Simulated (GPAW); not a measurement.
# YSe (Fm-3m): the Y L₃ absorption edge, part 2 of 3

Aim: the near-edge shape at the Y L₃ edge of YSe (Fm-3m), and what the core hole does to it.

GPAW 26.7.0; X-ray absorption from dipole matrix elements to empty bands, plane-wave PAW LDA.

So far. Step 2 (Ground state of the crystal): The mesh shows no gap, so the system is treated as a metal and the core electron is put at the Fermi level (neutral cell). Step 3 (Spectrum without a core hole, Y atom 1): Main maxima below 30 eV (height): 2.6 eV (3.28), 7.4 eV (1.09), 11.0 eV (0.69), 16.0 eV (0.79) and 26.6 eV (0.77). At an L edge the dipole rule selects empty d (and weakly s) states on the absorber, and the strong line at the onset measures the empty part of its d band.

## Step 5: Spectrum with XCH, Y atom 1

The holes are 5.7 Å apart. In GPAW the data set carries the hole's charge, so charge=0 means a charged cell and charge=-1 a neutral one. The excited electron is kept in the cell, where it fills the lowest empty states and screens the hole. After the field has converged, empty bands are computed with the density fixed and the dipole matrix elements are summed.

Input file xas.py:

```python
import numpy as np
from ase import Atoms
from ase.parallel import parprint, paropen
from gpaw import GPAW, PW, FermiDirac, Mixer, MixerDif, setup_paths
from gpaw.test import gen
setup_paths.insert(0, '.')
gen('Y', name='fch2p', xcname='LDA', corehole=(2, 1, 1), write_xml=True)
from gpaw.mpi import world
world.barrier()

atoms = Atoms('Y4Se4',
    cell=[[0, -5.703, 0],
     [-5.703, 0, 0],
     [0, 0, -5.703]],
    scaled_positions=[[0.5, 0.5, 0.5],
     [0, 0.5, 0],
     [0.5, 0, 0],
     [0, 0, 0.5],
     [0, 0, 0],
     [0.5, 0, 0.5],
     [0, 0.5, 0.5],
     [0.5, 0.5, 0]],
    pbc=True)
atoms.calc = calc = GPAW(legacy_gpaw=True, mode=PW(430, force_complex_dtype=True), xc='LDA', setups={0: 'fch2p'},
    kpts={'size': (5, 5, 5), 'gamma': True}, occupations=FermiDirac(0.1),
    charge=-1, mixer=Mixer(0.1, 5, 50), maxiter=150,
    convergence={'density': 0.0001, 'eigenstates': 1e-6}, txt='scf.txt')
energy = atoms.get_potential_energy() + calc.get_reference_energy()
ef = calc.get_fermi_level()
out = dict(energy=energy, fermi=ef, forces=atoms.get_forces().tolist())
parprint(f'all-electron energy {energy:.4f} eV, Fermi level {ef:.4f} eV')
ev = np.array([[calc.get_eigenvalues(k, s) for k in range(len(calc.get_ibz_k_points()))] for s in range(calc.get_number_of_spins())])
out['homo'], out['lumo'], out['counts'] = ev[ev < ef].max(), ev[ev > ef].min(), sorted(set((ev < ef).sum((0, 2)).tolist()))
out['filled'] = (ev[:, 0] < ef).sum(1).tolist()

from ase.units import Ha
from gpaw.xas import dipole_matrix_elements
nb = int(calc.get_number_of_electrons() / 2) + 133
top, nb = nb, nb + 8 + nb // 12
nscf = calc.fixed_density(kpts={'size': (5, 5, 5), 'gamma': True}, nbands=nb,
    convergence={'bands': top, 'eigenstates': 5e-3}, maxiter=60, txt='nscf.txt')
cell = atoms.cell.array
ops = [cell.T @ U.T @ np.linalg.inv(cell.T) for U in nscf.wfs.kd.symmetry.op_scc]
E = np.arange(-6, 34, 0.1)
fwhm = np.interp(E, [4, 25], [1.5, 3.5])
Y, X, zero, highest = 0, 0, 1e9, 1e9
for spin in range(nscf.get_number_of_spins()):
    wfs = nscf.wfs
    mine = wfs.bd.get_slice()  # this rank's bands
    A = dipole_matrix_elements(wfs.setups[0])
    eps = np.zeros((wfs.kd.nibzkpts, nb))
    d = np.zeros((3, A.shape[1], wfs.kd.nibzkpts, nb), complex)
    for kpt in wfs.kpt_u:
        if kpt.s == spin and 0 in kpt.P_ani:
            eps[kpt.k, mine] = kpt.eps_n * Ha
            d[:, :, kpt.k, mine] = (kpt.weight * wfs.nspins / 2) ** 0.5 * np.inner(A, kpt.P_ani[0])
    world.sum(eps)
    world.sum(d)
    T = np.einsum('amkn,bmkn->abkn', d, d.conj()).real
    T = sum(np.einsum('ai,ijkn,bj->abkn', R, T, R) for R in ops) / len(ops)
    empty = eps > ef
    zero, highest = min(zero, eps[empty].min()), min(highest, eps[:, top - 1].min())
    lines = [(eps, T, empty)] if spin == 0 else lines + [(eps, T, empty)]
for eps, T, empty in lines:
    f = np.einsum('aakn->akn', T).reshape(3, -1)
    x = eps.ravel() - zero
    w = np.interp(x, E, fwhm) / 2.35482
    g = np.exp(-0.5 * ((E[:, None] - x) / w) ** 2) / (w * (2 * np.pi) ** 0.5)
    Y = Y + (f * empty.ravel()) @ g.T
    X = X + (f * ~empty.ravel()) @ g.T
out.update(E=E.round(2).tolist(), xas=Y.tolist(), xes=X.tolist(), zero=zero, valid=highest - zero, nk=len(eps), nb=nb)
for i in range(0, len(E), 10):
    parprint(f'{E[i]:7.2f}', *(f'{v:10.3e}' for v in Y[:, i]))
import json
with paropen('out.json', 'w') as f:
    json.dump(out, f)
```

The run is started by

```console
> OMP_NUM_THREADS=1 mpirun -n 4 gpaw python xas.py
```

Numbers of over 12 decimals in the logs are rounded to 6 here.

The program printed:

```text
Input parameters:
  charge: -1
  convergence: {density: 0.0001,
                eigenstates: 1e-06}
  kpts: {gamma: True,
         size: (5, 5, 5)}
  maxiter: 150
  mixer: {backend: pulay,
          beta: 0.1,
          method: separate,
          nmaxold: 5,
          weight: 50}
  mode: {ecut: 430.0,
         force_complex_dtype: True,
         name: pw}
  occupations: {fixmagmom: False,
                name: fermi-dirac,
                width: 0.1}
  setups: {0: fch2p}

Initialize ...

[... PAW data sets ...]

Reference energy: -629914.952088  # eV

Spin-paired calculation

[... convergence settings ...]
Symmetries present (total): 48
  [... symmetry matrices ...]

125 k-points: 5 x 5 x 5 Monkhorst-Pack grid
10 k-points in the irreducible part of the Brillouin zone
       k-points in crystal coordinates                weights
   0:     0.00000000    0.00000000    0.00000000          1/125
   1:     0.20000000    0.00000000    0.00000000          6/125
   2:     0.20000000    0.20000000    0.00000000         12/125
   3:     0.20000000    0.20000000    0.20000000          8/125
   4:     0.40000000    0.00000000    0.00000000          6/125
   5:     0.40000000    0.20000000    0.00000000         24/125
   6:     0.40000000    0.20000000    0.20000000         24/125
   7:     0.40000000    0.40000000    0.00000000         12/125
   8:     0.40000000    0.40000000    0.20000000         24/125
   9:     0.40000000    0.40000000    0.40000000          8/125

Wave functions: Plane wave expansion
  Cutoff energy: 430.000 eV
  Number of coefficients (min, max): 3737, 3791
  Pulay-stress correction: 0.000000 eV/Ang^3 (de/decut=0.000000)
  Using FFTW library
  Wavefunction extrapolation:
    Improved wavefunction reuse through dual PAW basis

Occupation numbers: Fermi-Dirac:
  width: 0.1000  # eV

Eigensolver
   Davidson(niter=2)

Densities:
  Coarse grid: 28*28*28 grid
  Fine grid: 56*56*56 grid
  Total Charge: 0.000000

Density mixing:
  Method: separate
  Backend: pulay
  Linear mixing parameter: 0.1
  old densities: 5
  Width of damping distribution: 1.1
  Damping of long wavelength oscillations: 50

[... Hamiltonian set-up ...]
Number of atoms: 8
Number of atomic orbitals: 68
Number of bands in calculation: 46
Number of valence electrons: 69
Bands to converge: occupied

... initialized

Initializing position-dependent things.

Density initialized from atomic densities
Creating initial wave functions:
  46 bands from LCAO basis set

         Y      Se
       Se     Y

         Se     Y
       Y      Se

Atomic positions and initial magnetic moments

Positions:
   0 Y     -2.851500   -2.851500   -2.851500    ( 0.0000,  0.0000,  0.0000)
   1 Y     -2.851500    0.000000    0.000000    ( 0.0000,  0.0000,  0.0000)
   2 Y      0.000000   -2.851500    0.000000    ( 0.0000,  0.0000,  0.0000)
   3 Y      0.000000    0.000000   -2.851500    ( 0.0000,  0.0000,  0.0000)
   4 Se     0.000000    0.000000    0.000000    ( 0.0000,  0.0000,  0.0000)
   5 Se     0.000000   -2.851500   -2.851500    ( 0.0000,  0.0000,  0.0000)
   6 Se    -2.851500    0.000000   -2.851500    ( 0.0000,  0.0000,  0.0000)
   7 Se    -2.851500   -2.851500    0.000000    ( 0.0000,  0.0000,  0.0000)

Unit cell:
           periodic     x           y           z      points  spacing
  1. axis:    yes    0.000000   -5.703000    0.000000    28     0.2037
  2. axis:    yes   -5.703000    0.000000    0.000000    28     0.2037
  3. axis:    yes    0.000000    0.000000   -5.703000    28     0.2037

  Lengths:   5.703000   5.703000   5.703000
  Angles:   90.000000  90.000000  90.000000

Effective grid spacing dv^(1/3) = 0.2037

iter:   1   -68.609455
iter:   2   -62.649823   -0.64  -1.04
iter:   3   -62.352555   -1.31  -1.33
iter:   4   -62.224343   -2.22  -1.55
iter:   5   -62.185494   -1.55  -1.60
iter:   6   -62.251722   -2.39  -2.10
iter:   7   -62.161023   -2.64  -1.96
iter:   8   -62.159120   -3.76  -2.50
iter:   9   -62.158802c  -3.83  -2.69
iter:  10   -62.158681c  -4.40  -3.25
iter:  11   -62.158656c  -4.78  -3.56
iter:  12   -62.158615c  -4.92  -3.66
iter:  13   -62.158695c  -5.00  -3.72
iter:  14   -62.158671c  -5.26  -3.80
iter:  15   -62.158646c  -5.35  -4.18c
iter:  16   -62.158641c  -5.54  -4.50c
iter:  17   -62.158640c  -5.66  -4.62c
iter:  18   -62.158645c  -5.79  -5.01c
iter:  19   -62.158645c  -5.89  -5.36c
iter:  20   -62.158646c  -5.99  -5.41c
iter:  21   -62.158647c  -6.08c -5.43c

Converged after 21 iterations.

Dipole moment: (0.000000, 0.000000, 0.000000) |e|*Ang

Energy contributions relative to reference atoms: (reference = -629914.952088)

Kinetic:        +44.127901
Potential:      -40.641292
External:        +0.000000
XC:             -64.469699
Entropy (-ST):   -0.255423
Local:           -1.047845
SIC:             +0.000000
--------------------------
Free energy:    -62.286358
Extrapolated:   -62.158647

Showing only first 2 kpts
 Kpt  Band  Eigenvalues  Occupancy
  0    32      6.88625    2.00000
  0    33      6.88625    2.00000
  0    34      6.88625    2.00000
  0    35      8.71980    1.97088

  1    32      7.01064    2.00000
  1    33      7.62925    2.00000
  1    34      7.62925    2.00000
[...]
Fermi level: 9.14128

No gap
No difference between direct/indirect transitions

Forces in eV/Ang:
  0 Y     0.00000    0.00000    0.00000
  1 Y     0.00000   -0.00000   -0.00000
  2 Y    -0.00000    0.00000   -0.00000
  3 Y    -0.00000   -0.00000    0.00000
  4 Se   -0.00000   -0.00000   -0.00000
  5 Se    0.00000    0.00000    0.00000
  6 Se    0.00000    0.00000    0.00000
  7 Se    0.00000    0.00000    0.00000
Scalar-relativistic atomic LDA calculation for Y (Yttrium, Z=39)
Core hole in 2p state (2p occupation: 5.0)
750 radial gridpoints.
|------------------------------------------------|
|------------------------------------------------|
[... the atom generator's iteration count ...]

Energy contributions:
-------------------------
Kinetic:    +3390.169410
XC:          -101.586326
Potential:  -6591.707672
-------------------------
Total:      -3303.124588

state      eigenvalue         ekin         rmax
-----------------------------------------------
1s^2.0 :  -624.020649   785.933785        0.025
2s^2.0 :   -88.104979   159.718374        0.140
2p^5.0 :   -79.278025   154.656858        0.112
3s^2.0 :   -14.821145    41.563665        0.416
3p^6.0 :   -11.851076    38.628153        0.408
3d^10.0:    -6.902769    34.281661        0.347
4s^2.0 :    -2.317952     8.978980        1.088
4p^6.0 :    -1.537864     7.230238        1.182
4d^1.0 :    -0.465087     3.600285        1.531
5s^2.0 :    -0.408502     1.464135        2.930
5p^0.0 :    -0.262947     1.007025        3.543
-----------------------------------------------
(units: Bohr and Hartree)

Generating PAW setup
Kinetic energy of the core from tauc = 3378.447297
Cutoffs:
rc(s)=2.510
rc(p)=2.490
rc(d)=2.430
rc(vbar)=2.450
rc(comp)=2.410
rc(nct)=2.510

Kinetic energy of the core states: 3322.301470
Charge: 1.0
Core electrons: 27.0
Valence electrons: 11.0
Pseudo-core charge: 0.001449
Shape function alpha=1.722
Pseudo-electron charge 6.524097
state    eigenvalue         norm
--------------------------------
4s(2) :    -2.317952     0.579399
5s(2) :    -0.408502     0.963008
4p(6) :    -1.537864     0.451215
5p(0) :    -0.262947     0.957472
4d(1) :    -0.465087     0.730544
*d    :     0.534913
--------------------------------

Diagonalizing with gridspacing h=0.050

state   all-electron     PAW
-------------------------------
4s:      -2.317952    -2.318410
4p:      -1.537864    -1.538528
4d:      -0.465087    -0.465594
*f:                   -0.036509
-------------------------------
all-electron energy -629977.1107 eV, Fermi level 9.1413 eV
[...]
31.00  1.005e-05  1.005e-05  1.005e-05
  32.00  9.540e-06  9.540e-06  9.540e-06
  33.00  9.857e-06  9.857e-06  9.857e-06
```

Wall time 30 s (4 MPI ranks of Intel Xeon 6975P-C (Granite Rapids), shared host); peak memory 0.27 GiB; 1.9 min of CPU time.

The Y L₃ spectrum, Y atom 1, excited-electron core hole (neutral cell) (energy from the lowest empty level; intensity scaled to a mean of 1 over the first 20 eV):

| E (eV) | intensity |
| --- | --- |
| -2.0 | 0.01 |
| -1.5 | 0.07 |
| -1.0 | 0.36 |
| -0.5 | 1.18 |
| 0.0 | 2.40 |
| 0.5 | 3.36 |
| 1.0 | 3.66 |
| 1.5 | 3.45 |
| 2.0 | 3.09 |
| 2.5 | 2.50 |
| 3.0 | 1.77 |
| 3.5 | 1.23 |
| 4.0 | 0.90 |
| 4.5 | 0.67 |
| 5.0 | 0.51 |
| 5.5 | 0.51 |
| 6.0 | 0.61 |
| 6.5 | 0.74 |
| 7.0 | 0.83 |
| 7.5 | 0.85 |
| 8.0 | 0.78 |
| 8.5 | 0.67 |
| 9.0 | 0.57 |
| 9.5 | 0.53 |
| 10.0 | 0.54 |
| 10.5 | 0.57 |
| 11.0 | 0.57 |
| 11.5 | 0.53 |
| 12.0 | 0.48 |
| 12.5 | 0.45 |
| 13.0 | 0.46 |
| 13.5 | 0.51 |
| 14.0 | 0.59 |
| 14.5 | 0.67 |
| 15.0 | 0.73 |
| 15.5 | 0.75 |
| 16.0 | 0.74 |
| 16.5 | 0.69 |
| 17.0 | 0.62 |
| 17.5 | 0.55 |
| 18.0 | 0.50 |
| 18.5 | 0.48 |
| 19.0 | 0.48 |
| 19.5 | 0.49 |
| 20.0 | 0.50 |
| 20.5 | 0.50 |
| 21.0 | 0.50 |
| 21.5 | 0.50 |
| 22.0 | 0.51 |
| 22.5 | 0.52 |
| 23.0 | 0.55 |
| 23.5 | 0.58 |
| 24.0 | 0.63 |
| 24.5 | 0.67 |
| 25.0 | 0.72 |
| 25.5 | 0.75 |
| 26.0 | 0.76 |
| 26.5 | 0.75 |
| 27.0 | 0.72 |
| 27.5 | 0.69 |
| 28.0 | 0.65 |
| 28.5 | 0.62 |
| 29.0 | 0.59 |
| 29.5 | 0.57 |
| 30.0 | 0.54 |
| 30.5 | 0.51 |
| 31.0 | 0.49 |
| 31.5 | 0.47 |
| 32.0 | 0.46 |

Main maxima below 30 eV (height): 1.0 eV (3.66), 7.4 eV (0.85), 15.6 eV (0.76) and 26.0 eV (0.76). 

## Step 6: Reference energy of the supercell

The cell and mesh change for the next run, so it gets a reference energy of its own.

Input file scf.py:

```python
import numpy as np
from ase import Atoms
from ase.parallel import parprint, paropen
from gpaw import GPAW, PW, FermiDirac, Mixer, MixerDif, setup_paths
from gpaw.test import gen
setup_paths.insert(0, '.')
gen('Y', name='nch2p', xcname='LDA', corehole=(2, 1, 0), write_xml=True)
from gpaw.mpi import world
world.barrier()

atoms = Atoms('Y2Se2',
    cell=[[0, -2.8515, -2.8515],
     [0, -2.8515, 2.8515],
     [-5.703, 0, 0]],
    scaled_positions=[[0, 0, 0.5],
     [0.5, 0.5, 0],
     [0, 0, 0],
     [0.5, 0.5, 0.5]],
    pbc=True)
atoms.calc = calc = GPAW(legacy_gpaw=True, mode=PW(430, force_complex_dtype=True), xc='LDA', setups={0: 'nch2p'},
    kpts={'size': (6, 6, 5), 'gamma': True}, occupations=FermiDirac(0.1),
    charge=0, mixer=Mixer(0.1, 5, 50), maxiter=150,
    convergence={'density': 0.0001, 'eigenstates': 1e-6}, txt='scf.txt')
energy = atoms.get_potential_energy() + calc.get_reference_energy()
ef = calc.get_fermi_level()
out = dict(energy=energy, fermi=ef, forces=atoms.get_forces().tolist())
parprint(f'all-electron energy {energy:.4f} eV, Fermi level {ef:.4f} eV')
ev = np.array([[calc.get_eigenvalues(k, s) for k in range(len(calc.get_ibz_k_points()))] for s in range(calc.get_number_of_spins())])
out['homo'], out['lumo'], out['counts'] = ev[ev < ef].max(), ev[ev > ef].min(), sorted(set((ev < ef).sum((0, 2)).tolist()))
out['filled'] = (ev[:, 0] < ef).sum(1).tolist()
import json
with paropen('out.json', 'w') as f:
    json.dump(out, f)
```

The run is started by

```console
> OMP_NUM_THREADS=1 mpirun -n 4 gpaw python scf.py
```

The program printed:

```text
Input parameters:
  convergence: {density: 0.0001,
                eigenstates: 1e-06}
  kpts: {gamma: True,
         size: (6, 6, 5)}
  maxiter: 150
  mixer: {backend: pulay,
          beta: 0.1,
          method: separate,
          nmaxold: 5,
          weight: 50}
  mode: {ecut: 430.0,
         force_complex_dtype: True,
         name: pw}
  occupations: {fixmagmom: False,
                name: fermi-dirac,
[...]
5s(2) :    -0.155371     0.971849
4p(6) :    -1.027192     0.548140
5p(0) :    -0.054980     0.976393
4d(1) :    -0.097195     0.865310
*d    :     0.902805
--------------------------------

Diagonalizing with gridspacing h=0.050

state   all-electron     PAW
-------------------------------
4s:      -1.763072    -1.763529
4p:      -1.027192    -1.027856
4d:      -0.097195    -0.097523
*f:                    0.059866
-------------------------------
all-electron energy -316036.5514 eV, Fermi level 9.2954 eV
[key lines of the parts left out:]
Converged after 13 iterations.
Dipole moment: (0.000000, 0.000000, -0.000000) |e|*Ang
Free energy:    -26.462252
Fermi level: 9.29540
```

Run time: 7.6 s. Hardware: 4 MPI ranks; peak memory 0.18 GiB; 26 s of CPU time.

## Step 7: Spectrum with XCH, Y atom 1

A smaller cell brings the holes closer; here they are 4.0 Å apart.

Changed against the first core-hole run: supercell atoms from 8 to 4; the field's mesh follows (5×5×5 to 6×6×5).

Changes to xas.py since step 5:

```diff
@@ -10,17 +10,13 @@
 
-atoms = Atoms('Y4Se4',
-    cell=[[0, -5.703, 0],
-     [-5.703, 0, 0],
-     [0, 0, -5.703]],
-    scaled_positions=[[0.5, 0.5, 0.5],
-     [0, 0.5, 0],
-     [0.5, 0, 0],
-     [0, 0, 0.5],
+atoms = Atoms('Y2Se2',
+    cell=[[0, -2.8515, -2.8515],
+     [0, -2.8515, 2.8515],
+     [-5.703, 0, 0]],
+    scaled_positions=[[0, 0, 0.5],
+     [0.5, 0.5, 0],
      [0, 0, 0],
-     [0.5, 0, 0.5],
-     [0, 0.5, 0.5],
-     [0.5, 0.5, 0]],
+     [0.5, 0.5, 0.5]],
     pbc=True)
 atoms.calc = calc = GPAW(legacy_gpaw=True, mode=PW(430, force_complex_dtype=True), xc='LDA', setups={0: 'fch2p'},
-    kpts={'size': (5, 5, 5), 'gamma': True}, occupations=FermiDirac(0.1),
+    kpts={'size': (6, 6, 5), 'gamma': True}, occupations=FermiDirac(0.1),
     charge=-1, mixer=Mixer(0.1, 5, 50), maxiter=150,
@@ -37,5 +33,5 @@
 from gpaw.xas import dipole_matrix_elements
-nb = int(calc.get_number_of_electrons() / 2) + 133
+nb = int(calc.get_number_of_electrons() / 2) + 68
 top, nb = nb, nb + 8 + nb // 12
-nscf = calc.fixed_density(kpts={'size': (5, 5, 5), 'gamma': True}, nbands=nb,
+nscf = calc.fixed_density(kpts={'size': (7, 7, 5), 'gamma': True}, nbands=nb,
     convergence={'bands': top, 'eigenstates': 5e-3}, maxiter=60, txt='nscf.txt')
```

The run is started by

```console
> OMP_NUM_THREADS=1 mpirun -n 4 gpaw python xas.py
```

The program printed:

```text
Input parameters:
  charge: -1
  convergence: {density: 0.0001,
                eigenstates: 1e-06}
  kpts: {gamma: True,
         size: (6, 6, 5)}
  maxiter: 150
  mixer: {backend: pulay,
          beta: 0.1,
          method: separate,
          nmaxold: 5,
          weight: 50}
  mode: {ecut: 430.0,
         force_complex_dtype: True,
         name: pw}
  occupations: {fixmagmom: False,
[...]
*d    :     0.534913
--------------------------------

Diagonalizing with gridspacing h=0.050

state   all-electron     PAW
-------------------------------
4s:      -2.317952    -2.318410
4p:      -1.537864    -1.538528
4d:      -0.465087    -0.465594
*f:                   -0.036509
-------------------------------
all-electron energy -313940.6709 eV, Fermi level 9.0289 eV
[...]
32.00  9.533e-06  9.372e-06  9.372e-06
  33.00  9.838e-06  9.822e-06  9.822e-06
[key lines of the parts left out:]
Converged after 21 iterations.
Dipole moment: (0.000000, 0.000000, -0.000000) |e|*Ang
Free energy:    -35.891055
Fermi level: 9.02892
```

It took 16 s on 4 MPI ranks; peak memory 0.25 GiB.

These settings depart from the first run's and aren't meant as converged.

Against the first run the r.m.s. difference is 7 %. The highest intensity below 24 eV goes from 1.0 eV (3.66) to 1.0 eV (3.96).

| E (eV) | first run | this run |
| --- | --- | --- |
| -2.0 | 0.01 | 0.00 |
| -0.5 | 1.18 | 0.88 |
| 1.0 | 3.66 | 3.96 |
| 2.5 | 2.50 | 2.34 |
| 4.0 | 0.90 | 0.85 |
| 5.5 | 0.51 | 0.53 |
| 7.0 | 0.83 | 0.86 |
| 8.5 | 0.67 | 0.67 |
| 10.0 | 0.54 | 0.54 |
| 11.5 | 0.53 | 0.53 |
| 13.0 | 0.46 | 0.46 |
| 14.5 | 0.67 | 0.67 |
| 16.0 | 0.74 | 0.73 |
| 17.5 | 0.55 | 0.55 |
| 19.0 | 0.48 | 0.48 |
| 20.5 | 0.50 | 0.50 |
| 22.0 | 0.51 | 0.51 |
| 23.5 | 0.58 | 0.59 |
| 25.0 | 0.72 | 0.73 |
| 26.5 | 0.75 | 0.76 |
| 28.0 | 0.65 | 0.65 |
| 29.5 | 0.57 | 0.55 |
| 31.0 | 0.49 | 0.48 |

(Continued in part 3 of 3.)

[Banner, clock and machine lines of the logs are left out without a mark of their own.]

[Logs are printed without paths, hosts, clocks, repeated set-up lines and the standing remarks that a program may print on its own settings, such as how far it seeks lower states.]

[Hosts, paths, dates, database ids (printed as entryN), source tags and the programs' standing remarks are cut or masked in the printed files.]

[Lists of maxima count a maximum above −3 eV only where it reaches 4 % of the highest in the window and stands out from its surroundings by 2 % of it (1.5 % where it reaches 55 %); shoulders and weaker maxima are passed over, and of the rest the first, up to two pre-edge ones and the few strongest are named.]
